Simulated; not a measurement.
# Y2NS2 MXene bilayer, AA: dipole of the cell against applied field, fitted and tested on a withheld row

System: Y2NS2 MXene bilayer, AA, 4 S, 4 Y and 2 N in the cell. Cell as run: a = 3.679, b = 3.679, c = 32.514 Å, angles 90.0, 90.0, 120.0°, 10 atoms. From the study “Y2NS2 MXene bilayer (AA) in a perpendicular field”.

Method: plane-wave DFT, PBE-D3(BJ), built-in PAW; response to a field along the normal, atoms held. The program's warnings: xc potential rough in thin density. There is no gap over 0.03 eV, with or without the field. The first relaxation ran with spin and lost its moment, and the later runs have none; other magnetic states were not tried. Spin-orbit coupling is left out.

Results; the value marked ? is withheld:

```csv
applied field (V/Å),dipole of the cell (e·Å)
-0.2,-0.2120
-0.1,-0.1060
0,0.0000
0.1,0.1060
0.2,?
0.35,0.3710
```

Q: Choose a law, fit it, and give the withheld dipole of the cell (applied field = 0.2 V/Å).

**Law.** In a weak field the induced dipole is proportional to the field, so the points should lie on a straight line whose intercept is the permanent dipole. In symbols, p = c0 + c1 F, with dipole of the cell in e·Å.

**Fit.** Least squares on 5 rows: the means are 0.03 for F and 0.0318 for the value; the sums about the means are Sxx = 0.178 and Sxy = 0.18868. So c1 = Sxy/Sxx = 1.06 and c0 = 0.0318 − c1 × 0.03 = 0.

```csv
applied field (V/Å),computed,fit,computed − fit
-0.2,-0.2120,-0.21200,0.00000
-0.1,-0.1060,-0.10600,0.00000
0,0.0000,0.00000,0.00000
0.1,0.1060,0.10600,0.00000
0.35,0.3710,0.37100,0.00000
```

The slope, 1.06 e Å²/V, is the response of the cell; times 14.40 eV Å it is a polarisability volume α of 15.3 Å³. Over the cell's area of 11.72 Å², 4πα/A = 16.4 Å, which in a slab model is d (1 − 1/ε).

**Prediction.** At applied field = 0.2 V/Å the law predicts 0.21200 e·Å. The computed value is 0.2120 e·Å, within one unit of its last digit of the prediction. The row lies between fitted rows, so this is an interpolation. The miss is of the size of the rounding of the printed values.

Measured cost of this study's runs, whether or not they are used above (PBE-D3(BJ), Y2S2N, 10 atoms, k-mesh 18×18×1, cutoff 420 eV), all on 4 threads of Intel Xeon 6975P-C (Granite Rapids), shared host:

| run | runs | wall time |
| --- | --- | --- |
| SCF, bands and DOS | 2 | 37 to 41 s each |
| SCF and bands | 4 | 19 to 23 s each |

[Logs are printed without paths, hosts, clocks, repeated set-up lines and the standing remarks that a program may print on its own settings, such as how far it seeks lower states.]

[Hosts, paths, dates, database ids (printed as entryN), source tags and the programs' standing remarks are cut or masked in the printed files.]

[Maps of the electrostatic potential energy from the program leave out the sawtooth potential of an applied field or a dipole correction, so their vacuum need not be flat; planar profiles and work functions include it.]
